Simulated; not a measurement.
## Simulated STM of Ag(511)

Wanted: filled- and empty-state images of Ag(511).

Main program and level: unnamed code; plane-wave DFT, PBEsol, built-in PAW, in the first sound run; inputs show where later runs differ.

## 1. The starting structure

The cell holds 11 atoms: 11 Ag. Its edges and angles: a = 2.892 Å, b = 7.652 Å, c = 24.871 Å, α = 90.0°, β = 90.0°, γ = 100.9°. Vacuum lies along c.

## 2. Relaxing the slab

The structure is relaxed first, because levels and dipoles at a surface follow the positions of the outer atoms.

input.yaml reads:

```yaml
crystal:
  lattice:
    - [2.89206674, 0.0, 0.0]
    - [-1.44603337, 7.51380979, 0.0]
    - [0.0, 0.0, 24.87120867]
  atoms:
    - { symbol: Ag, position: [0.55555556, 0.11111111, 0.3417606323] }
    - { symbol: Ag, position: [0.74074074, 0.48148148, 0.3734085058] }
    - { symbol: Ag, position: [0.92592593, 0.85185185, 0.4050563794] }
    - { symbol: Ag, position: [0.11111111, 0.22222222, 0.4367042529] }
    - { symbol: Ag, position: [0.2962963, 0.59259259, 0.4683521265] }
    - { symbol: Ag, position: [0.48148148, 0.96296296, 0.5] }
    - { symbol: Ag, position: [0.66666667, 0.33333333, 0.5316478735] }
    - { symbol: Ag, position: [0.85185185, 0.7037037, 0.5632957471] }
    - { symbol: Ag, position: [0.03703704, 0.07407407, 0.5949436206] }
    - { symbol: Ag, position: [0.22222222, 0.44444444, 0.6265914942] }
    - { symbol: Ag, position: [0.40740741, 0.81481481, 0.6582393677] }
kpoints:
  mp_grid: { grid: [10, 4, 1] }
hamiltonian:
  xc: pbesol
scf:
  occupations: { method: fermi_dirac, width: 0.1 }
  convergence: { dr2_threshold: 1.0e-08 }
efield:
  axis: 3
  dipole_correction: true
  ramp_position: 0.97
  ramp_width: 0.06
relax:
  f_tol: 0.015
  max_steps: 90
  constraints: [{ sites: [0, 1, 2] }]
output:
  write_potential: true
  write_density: true
  volumetric_format: npy
```

Launch:

```console
$ dft run input.yaml --threads 4 --pin off --max-ram 6144MiB --backend cpu --events-out ev --progress --plain --runs-dir out
```

Numbers of over 12 decimals in the logs are rounded to 6 here.

Output:

```text
Warning: crystal.symmetry: narrowed to the stabiliser of the k-point mesh — unitary ops 2 → 1; excluded 1 operation that carries a point of the 10×4×1 mesh (shift [0, 0, 0]) off the mesh (the run samples exactly the mesh kpoints.mp_grid names, as under crystal.symmetry.detect: false, and its converged state has the mesh's symmetry, not the crystal's; ε∞, the Born charges and the force constants of a linear response (`dielectric:` by the response, `phonons.method: dfpt`) are averaged over those of the crystal's operations that the state keeps within a tolerance, where `mesh_tensors`, `unaveraged_element` or `gamma_mean_max_change_ev_ang2` stands beside them; [rest of the remark cut]
Engine: dft, x86_64-unknown-linux-gnu
Pseudopotentials: kind: paw
Pseudopotential: Ag, paw, valence charge 19, recommended cutoff 420 eV (normal), Ag.paw
Functional definition: PBEsol
  exchange = pbesol_x
  correlation = pbesol_c
Crystal: 11 atoms, lattice volume = 540.462 Å³
Basis set: ecut = 420 eV, 10591 PW (Γ), exchange–correlation on 40×108×360 points (8 copies of the dense FFT grid, shifted against one another)
Bands: 126, of which v1, the nominal top of the filled ones, is band 105 counted from 1 (104 counted from 0)
Symmetry: 1 space group operations
k-points: 22 of 40 (time reversal used)
Non-local potential: Ag, projectors of the file, l = 0: 3, l = 1: 2, l = 2: 2, l = 3: 1
PAW form: soft (Blöchl's): semilocal exchange-correlation on the pseudo side does not see the compensation charge
PAW frozen core: Ag, regenerated for the run's functional, and the local potential with it (the file was generated under x = pbe(κ = 0.804, μ = 0.219515), c = pbe(β = 0.066725))
PAW one-centre angular grid: Ag, 590 points (default); XC on 64 Gauss nodes
Initial density: superposition of atomic densities (neutral atoms: chi_scale 0, normalization atom), corrected by the library's trained network
Initial wavefunctions: pseudopotential atomic-orbital guess
Functional: x = pbesol(κ = 0.804, μ = 0.123457), c = pbesol(β = 0.046)
SCF iter   1: F=—  HF=-82741.434566 eV  |F-HF|=—  |Δ(HF+E_count)|=         —  Δρ=5.22e-3  dr2=1.39e-1  ethr=1.77e-3  p=0.000 e·Å  D=2.86e-13 V/Å  ΔV_dip=-0.00 eV  dr2_dipole=2.90e-9  V_vac-E_F(+/−)=4.28/4.28 eV  ⟨swp⟩=7.5  Hψ=11542  notcnv=0  defer=118
efield: sawtooth ramp at fractional position 0.9700 (set: `efield.ramp_position`, or a place that a band, a saddle search or an elastic batch's reference lends), width 0.0600; the density the first Hamiltonian is built on has a dipole p = 0.000 e·Å; the dipole correction subtracts the counter field D = 2.86e-13 V/Å, which shifts the + side's vacuum level by -0.00 eV against the − side's; the planar-averaged density in the ramp window peaks in size at 1.9e-6 e/Å³
preconditioner: auto → LDOS  [metal: Δε(μ)=0.025 eV  Ē_g=8.839 eV  σ=0.100 eV  W_gap=0.06  n_scr=98 (ndim 8)  ℏωp=17.6 eV  f_vac=0.600  D(μ)=3.95/eV (n_scr^D=22)  β→1.0]
SCF iter   2: F=—  HF=-82741.481477 eV  |F-HF|=—  |Δ(HF+E_count)|=   4.69e-2  Δρ=7.79e-3  dr2=2.60e-1  ethr=6.64e-5  p=-0.000 e·Å  D=-1.85e-5 V/Å  ΔV_dip=0.00 eV  dr2_dipole=8.53e-7  V_vac-E_F(+/−)=4.33/4.33 eV  ⟨swp⟩=2.5  Hψ=5828  notcnv=0  defer=230
SCF iter   3: F=—  HF=-82741.404792 eV  |F-HF|=—  |Δ(HF+E_count)|=   7.67e-2  Δρ=6.68e-4  dr2=1.93e-3  ethr=6.64e-5  p=0.000 e·Å  D=1.78e-6 V/Å  ΔV_dip=-0.00 eV  dr2_dipole=2.38e-9  V_vac-E_F(+/−)=4.31/4.31 eV  ⟨swp⟩=2.0  Hψ=5084  notcnv=0  defer=230
SCF iter   4: F=—  HF=-82741.403972 eV  |F-HF|=—  |Δ(HF+E_count)|=   8.20e-4  Δρ=1.41e-4  dr2=1.10e-4  ethr=9.26e-7  p=0.000 e·Å  D=1.50e-6 V/Å  ΔV_dip=-0.00 eV  dr2_dipole=8.66e-10  V_vac-E_F(+/−)=4.31/4.31 eV  ⟨swp⟩=3.0  Hψ=5100  notcnv=0  defer=230
SCF iter   5: F=—  HF=-82741.403932 eV  |F-HF|=—  |Δ(HF+E_count)|=   3.95e-5  Δρ=4.26e-5  dr2=8.52e-6  ethr=5.27e-8  p=-0.000 e·Å  D=-6.50e-7 V/Å  ΔV_dip=0.00 eV  dr2_dipole=3.81e-11  V_vac-E_F(+/−)=4.31/4.31 eV  ⟨swp⟩=2.0  Hψ=4804  notcnv=0  defer=230
SCF iter   6: F=—  HF=-82741.403992 eV  |F-HF|=—  |Δ(HF+E_count)|=   5.95e-5  Δρ=1.27e-5  dr2=8.81e-7  ethr=4.07e-9  p=0.000 e·Å  D=2.52e-7 V/Å  ΔV_dip=-0.00 eV  dr2_dipole=3.82e-12  V_vac-E_F(+/−)=4.31/4.31 eV  ⟨swp⟩=3.1  Hψ=5408  notcnv=0  defer=230
SCF iter   7: F=—  HF=-82741.403992 eV  |F-HF|=—  |Δ(HF+E_count)|=   1.87e-7  Δρ=2.90e-6  dr2=7.50e-8  ethr=4.22e-10  p=-0.000 e·Å  D=-1.29e-8 V/Å  ΔV_dip=0.00 eV  dr2_dipole=1.27e-11  V_vac-E_F(+/−)=4.31/4.31 eV  ⟨swp⟩=2.5  Hψ=4295  notcnv=0  defer=230
SCF iter   8: F=—  HF=-82741.403992 eV  |F-HF|=—  |Δ(HF+E_count)|=   7.94e-8  Δρ=1.32e-6  dr2=1.16e-8  ethr=4.78e-12  p=-0.000 e·Å  D=-6.85e-8 V/Å  ΔV_dip=0.00 eV  dr2_dipole=1.35e-12  V_vac-E_F(+/−)=4.31/4.31 eV  ⟨swp⟩=9.0  Hψ=16872  notcnv=0
SCF iter   9: F=-82741.403992 eV  HF=-82741.403992 eV  |F-HF|=2.47e-9  |Δ(HF+E_count)|=   1.31e-8  Δρ=5.08e-7  dr2=1.60e-9  ethr=4.78e-12  p=-0.000 e·Å  D=-2.87e-8 V/Å  ΔV_dip=0.00 eV  dr2_dipole=3.01e-13  V_vac-E_F(+/−)=4.31/4.31 eV  ⟨swp⟩=8.0  Hψ=16139  notcnv=0
SCF 1 converged in 9 iterations: F = -82741.403992 eV  dr2 = 1.60e-9
  greatest PAW one-centre occupation: 1.001 electrons in one spin orbital (limit 2), on the Ag atom at site 6 (counted from 0), in its partial waves of l = 0
relax step   1: F+E_penalty+E_count = -82741.40399212 eV  Δ(F+E_penalty+E_count) = +0.000e0 eV  max|allowed force component| = 4.853e-1 eV/Å  Δτ_max = 0.0000 Å  (9 SCF iters, accepted)
Initial density: handed on by an earlier stage of this run
Initial wavefunctions: those handed on with the density
iter 1 solved again at ethr=3.46e-5 eV; its pass at ethr=3.10e-3 eV (dr2=7.23e-2 eV) is discarded
SCF iter   1: F=—  HF=-82741.507594 eV  |F-HF|=—  |Δ(HF+E_count)|=         —  Δρ=3.50e-3  dr2=7.09e-2  ethr=3.46e-5  p=-0.000 e·Å  D=-3.27e-8 V/Å  ΔV_dip=0.00 eV  dr2_dipole=2.36e-4  V_vac-E_F(+/−)=4.29/4.29 eV  ⟨swp⟩=2.0  Hψ=10591  notcnv=0  defer=231
efield: sawtooth ramp at fractional position 0.9700 (set: `efield.ramp_position`, or a place that a band, a saddle search or an elastic batch's reference lends), width 0.0600; the density the first Hamiltonian is built on has a dipole p = -0.000 e·Å; the dipole correction subtracts the counter field D = -3.27e-8 V/Å, which shifts the + side's vacuum level by +0.00 eV against the − side's; the planar-averaged density in the ramp window peaks in size at 2.0e-7 e/Å³
preconditioner: auto → LDOS  [metal: Δε(μ)=0.077 eV  Ē_g=8.975 eV  σ=0.100 eV  W_gap=0.19  n_scr=98 (ndim 8)  ℏωp=17.6 eV  f_vac=0.606  D(μ)=3.96/eV (n_scr^D=22)  β→1.0]
[...]
SCF iter   7: F=—  HF=-82741.499547 eV  |F-HF|=—  |Δ(HF+E_count)|=   2.90e-6  Δρ=8.22e-6  dr2=3.40e-7  ethr=1.01e-9  p=-0.006 e·Å  D=-2.08e-3 V/Å  ΔV_dip=0.05 eV  dr2_dipole=1.77e-10  V_vac-E_F(+/−)=4.32/4.27 eV  ⟨swp⟩=2.0  Hψ=4044  notcnv=0  defer=229
SCF iter   8: F=—  HF=-82741.499547 eV  |F-HF|=—  |Δ(HF+E_count)|=   2.59e-8  Δρ=2.58e-6  dr2=3.71e-8  ethr=1.63e-10  p=-0.006 e·Å  D=-2.08e-3 V/Å  ΔV_dip=0.05 eV  dr2_dipole=3.74e-13  V_vac-E_F(+/−)=4.32/4.27 eV  ⟨swp⟩=2.0  Hψ=4216  notcnv=0  defer=229
SCF iter   9: F=-82741.499547 eV  HF=-82741.499547 eV  |F-HF|=8.59e-10  |Δ(HF+E_count)|=   5.26e-8  Δρ=1.08e-6  dr2=6.40e-9  ethr=4.78e-12  p=-0.006 e·Å  D=-2.09e-3 V/Å  ΔV_dip=0.05 eV  dr2_dipole=1.36e-10  V_vac-E_F(+/−)=4.32/4.27 eV  ⟨swp⟩=9.0  Hψ=17453  notcnv=0
SCF 3 converged in 9 iterations: F = -82741.499547 eV  dr2 = 6.40e-9
relax step   3: F+E_penalty+E_count = -82741.49954666 eV  Δ(F+E_penalty+E_count) = -1.578e-2 eV  max|allowed force component| = 5.653e-2 eV/Å  Δτ_max = 0.1197 Å  (9 SCF iters, accepted)
SCF iter   1: F=—  HF=-82741.502228 eV  |F-HF|=—  |Δ(HF+E_count)|=         —  Δρ=8.74e-4  dr2=4.03e-3  ethr=2.08e-5  p=-0.006 e·Å  D=-2.09e-3 V/Å  ΔV_dip=0.05 eV  dr2_dipole=4.86e-5  V_vac-E_F(+/−)=4.32/4.27 eV  ⟨swp⟩=3.1  Hψ=5486  notcnv=0  defer=237
efield: sawtooth ramp at fractional position 0.9700 (set: `efield.ramp_position`, or a place that a band, a saddle search or an elastic batch's reference lends), width 0.0600; the density the first Hamiltonian is built on has a dipole p = -0.006 e·Å; the dipole correction subtracts the counter field D = -2.09e-3 V/Å, which shifts the + side's vacuum level by +0.05 eV against the − side's; the planar-averaged density in the ramp window peaks in size at 4.9e-7 e/Å³
preconditioner: auto → LDOS  [metal: Δε(μ)=0.027 eV  Ē_g=9.039 eV  σ=0.100 eV  W_gap=0.07  n_scr=98 (ndim 8)  ℏωp=17.6 eV  f_vac=0.609  D(μ)=3.94/eV (n_scr^D=22)  β→1.0]
SCF iter   2: F=—  HF=-82741.501526 eV  |F-HF|=—  |Δ(HF+E_count)|=   7.02e-4  Δρ=6.91e-4  dr2=4.30e-3  ethr=1.93e-6  p=-0.006 e·Å  D=-1.85e-3 V/Å  ΔV_dip=0.05 eV  dr2_dipole=7.15e-4  V_vac-E_F(+/−)=4.32/4.27 eV  ⟨swp⟩=3.1  Hψ=6576  notcnv=0  defer=237
SCF iter   3: F=—  HF=-82741.500597 eV  |F-HF|=—  |Δ(HF+E_count)|=   9.29e-4  Δρ=1.26e-4  dr2=2.15e-4  ethr=1.93e-6  p=-0.007 e·Å  D=-2.19e-3 V/Å  ΔV_dip=0.05 eV  dr2_dipole=6.32e-5  V_vac-E_F(+/−)=4.32/4.27 eV  ⟨swp⟩=2.4  Hψ=4213  notcnv=0  defer=237
SCF iter   4: F=—  HF=-82741.500596 eV  |F-HF|=—  |Δ(HF+E_count)|=   3.87e-7  Δρ=1.46e-4  dr2=1.16e-4  ethr=1.03e-7  p=-0.007 e·Å  D=-2.22e-3 V/Å  ΔV_dip=0.06 eV  dr2_dipole=8.46e-6  V_vac-E_F(+/−)=4.32/4.27 eV  ⟨swp⟩=2.1  Hψ=4721  notcnv=0  defer=237
SCF iter   5: F=—  HF=-82741.500563 eV  |F-HF|=—  |Δ(HF+E_count)|=   3.33e-5  Δρ=2.51e-5  dr2=6.10e-6  ethr=5.54e-8  p=-0.007 e·Å  D=-2.31e-3 V/Å  ΔV_dip=0.06 eV  dr2_dipole=1.56e-6  V_vac-E_F(+/−)=4.32/4.27 eV  ⟨swp⟩=2.0  Hψ=4725  notcnv=0  defer=237
SCF iter   6: F=—  HF=-82741.500610 eV  |F-HF|=—  |Δ(HF+E_count)|=   4.70e-5  Δρ=3.05e-6  dr2=1.31e-7  ethr=2.92e-9  p=-0.007 e·Å  D=-2.33e-3 V/Å  ΔV_dip=0.06 eV  dr2_dipole=3.34e-8  V_vac-E_F(+/−)=4.32/4.27 eV  ⟨swp⟩=2.0  Hψ=4203  notcnv=0  defer=237
SCF iter   7: F=—  HF=-82741.500610 eV  |F-HF|=—  |Δ(HF+E_count)|=   4.81e-8  Δρ=1.07e-6  dr2=1.39e-8  ethr=6.27e-11  p=-0.007 e·Å  D=-2.33e-3 V/Å  ΔV_dip=0.06 eV  dr2_dipole=2.85e-9  V_vac-E_F(+/−)=4.32/4.27 eV  ⟨swp⟩=2.0  Hψ=4191  notcnv=0  defer=237
SCF iter   8: F=-82741.500610 eV  HF=-82741.500610 eV  |F-HF|=2.98e-9  |Δ(HF+E_count)|=   1.97e-8  Δρ=4.72e-7  dr2=1.46e-9  ethr=4.78e-12  p=-0.007 e·Å  D=-2.33e-3 V/Å  ΔV_dip=0.06 eV  dr2_dipole=9.35e-13  V_vac-E_F(+/−)=4.32/4.27 eV  ⟨swp⟩=8.1  Hψ=16144  notcnv=0
SCF 4 converged in 8 iterations: F = -82741.500610 eV  dr2 = 1.46e-9
relax step   4: F+E_penalty+E_count = -82741.50061028 eV  Δ(F+E_penalty+E_count) = -1.064e-3 eV  max|allowed force component| = 1.401e-2 eV/Å  Δτ_max = 0.0322 Å  (8 SCF iters, accepted)
NSCF: frozen V_eff on 22 k-points
the band table was solved once a step of the walk had ended and its energy, with any forces and stress, was formed, with the checks that follow a solve (14802 applications of the Hamiltonian). They found nothing against the state; the energy, forces and stress were not computed again (output.eigenvalues in the input reference)
SCF converged after 8 iterations
Free energy (F): -82741.500610 eV
Harris-Foulkes:  -82741.500610 eV  (|F-HF|=2.98e-9)
Internal energy: -82741.375317 eV  (E = F + TS)
E sigma→0 (E₀):  -82741.437964 eV
Entropy (-TS):   -0.125293 eV (-11.390 meV/atom)
Fermi energy:    3.184028 eV
Dipole field:    D = -0.002334 V/Å  (p = -0.006971 e·Å, saw-weighted, corrected)
Work function:   Φ+ = 4.3241 eV   Φ− = 4.2661 eV
Levels:          The Fermi level and band energies are counted from a zero that moves with the ramp; work functions are not
--- Per-component energies (eV) ---
  E_band       = -5508.867457
  E_kinetic    = 5800.194895
  E_local      = -355127.277137  (includes V_loc(G=0)·N_el)
  E_nonlocal   = 911.431867
  E_hartree    = 175003.968930
  E_xc         = -2014.987853
  E_vxc        = -2570.442445  (∫ρ·V_xc dr)
  E_paw        = -42184.291357  (= ΣΔE_a)
  E_vpaw       = -4530.663069  (= ΣTr[D̂ρ^β])
  E_aug_tail   = 0.003249  (compensation charges beyond the density's cutoff)
  E_efield     = 0.000008  (sawtooth field / dipole correction)
  E_vefield    = -0.047524  (∫n·V_field dr)
  E_ewald      = 134866.031951
  E_core_change = 3.550130  (= ΣΔE_core)
  E_smearing   = -0.125293  (= −TS)
  E_closure    = 0.000000  (closes the sum)
  Σ components = -82741.500610   (vs F -82741.500610, Δ=0.00e0)
--- Forces (eV/Å), atoms counted from 1 ---
  atom   1  Ag    -0.00027334    -0.00123212     0.29270204
  atom   2  Ag     0.00095433    -0.00820949     0.01337396
  atom   3  Ag    -0.00083877     0.00925442    -0.29663867
  atom   4  Ag     0.00035577     0.00843120     0.01401412
  atom   5  Ag     0.00057835     0.00244268     0.00745916
  atom   6  Ag     0.00006187    -0.00094959    -0.00742948
  atom   7  Ag    -0.00051726    -0.00246928    -0.00828080
  atom   8  Ag    -0.00019035     0.00401562    -0.00305741
  atom   9  Ag     0.00007372    -0.00555276    -0.01031752
  atom  10  Ag    -0.00008679    -0.00681127    -0.00352026
  atom  11  Ag    -0.00011735     0.00108713     0.00170497
  max |Σ_I F_I| component: 1.01e-5 eV/Å
--- Band table (eV; the first three rows and the last of 22) ---
  k-point 0: bands = [... 101 lower, 0.4341, 0.4985, 0.7197, 1.5237, 1.7590, 2.3401, 3.3547, 3.6007, ... 17 higher]
  k-point 1: bands = [... 101 lower, 0.3373, 0.4155, 0.8030, 1.8613, 1.9856, 2.9226, 3.2576, 4.0784, ... 17 higher]
  k-point 2: bands = [... 101 lower, 0.3440, 0.4107, 1.0626, 1.1656, 3.0232, 3.4005, 3.4809, 4.3927, ... 17 higher]
  k-point 21: bands = [... 101 lower, 3.3257, 3.8718, 4.0607, 4.0960, 4.6161, 5.2069, 5.3760, 6.0661, ... 17 higher]
--- Relaxed structure (4 steps of the walk, 4 accepted, 0 SCFs on fresh bases) ---
  F+E_penalty+E_count = -82741.50061028 eV   max|allowed force component| = 1.401e-2 eV/Å
  atoms:
    - { symbol: Ag, position: [0.555555555, 0.111111, 0.341761] }
    - { symbol: Ag, position: [0.740741, 0.481481, 0.3734085058] }
    - { symbol: Ag, position: [0.925925925, 0.851852, 0.4050563794] }
    - { symbol: Ag, position: [0.111049, 0.221677, 0.433124] }
    - { symbol: Ag, position: [0.296941, 0.593866, 0.464664] }
    - { symbol: Ag, position: [0.484020, 0.967792, 0.497951] }
    - { symbol: Ag, position: [0.666486, 0.332273, 0.527048] }
    - { symbol: Ag, position: [0.852827, 0.705536, 0.556820] }
    - { symbol: Ag, position: [0.042405, 0.084060, 0.592756] }
    - { symbol: Ag, position: [0.225048, 0.449748, 0.618098] }
    - { symbol: Ag, position: [0.408140, 0.815512, 0.646208] }
```

Wall time 91 s (4 threads of INTEL XEON PLATINUM 8581C at 2.10GHz (Emerald Rapids), shared host); peak memory 2.1 GiB; 5.8 min of CPU time.

The steps of the relaxation:

```tsv
step	energy less that of the first step (eV)	largest force component (eV/Å)
1	0.0000	0.4853
2	-0.0798	0.1540
3	-0.0956	0.0565
4	-0.0966	0.0140
```

The atoms that moved most (Å):

```tsv
atom	dx	dy	dz	length
Ag11	0.001	0.005	-0.299	0.299
Ag10	0.001	0.040	-0.211	0.215
Ag8	0.000	0.014	-0.161	0.162
Ag7	0.001	-0.008	-0.114	0.115
Ag9	0.001	0.075	-0.054	0.093
Ag5	0.000	0.010	-0.092	0.092
Ag4	0.001	-0.004	-0.089	0.089
Ag6	0.000	0.036	-0.051	0.063
```

Numbers from this step:

- energy at zero smearing: -82741.4380 eV
- work function, upper face: 4.324 eV
- work function, lower face: 4.266 eV
- dipole along the normal: -0.006971 e·Å
- step between the vacuum levels: 0.05805 eV

The relaxation took 4 steps and lowered the energy by 0.097 eV; the largest force on the free atoms ends at 0.014 eV/Å.

The work function of the upper face is 4.32 eV.

[end of part 1 of 3]

[Logs are printed without paths, hosts, clocks, repeated set-up lines and the standing remarks that a program may print on its own settings, such as how far it seeks lower states.]

[Hosts, paths, dates, database ids (printed as entryN), source tags and the programs' standing remarks are cut or masked in the printed files.]
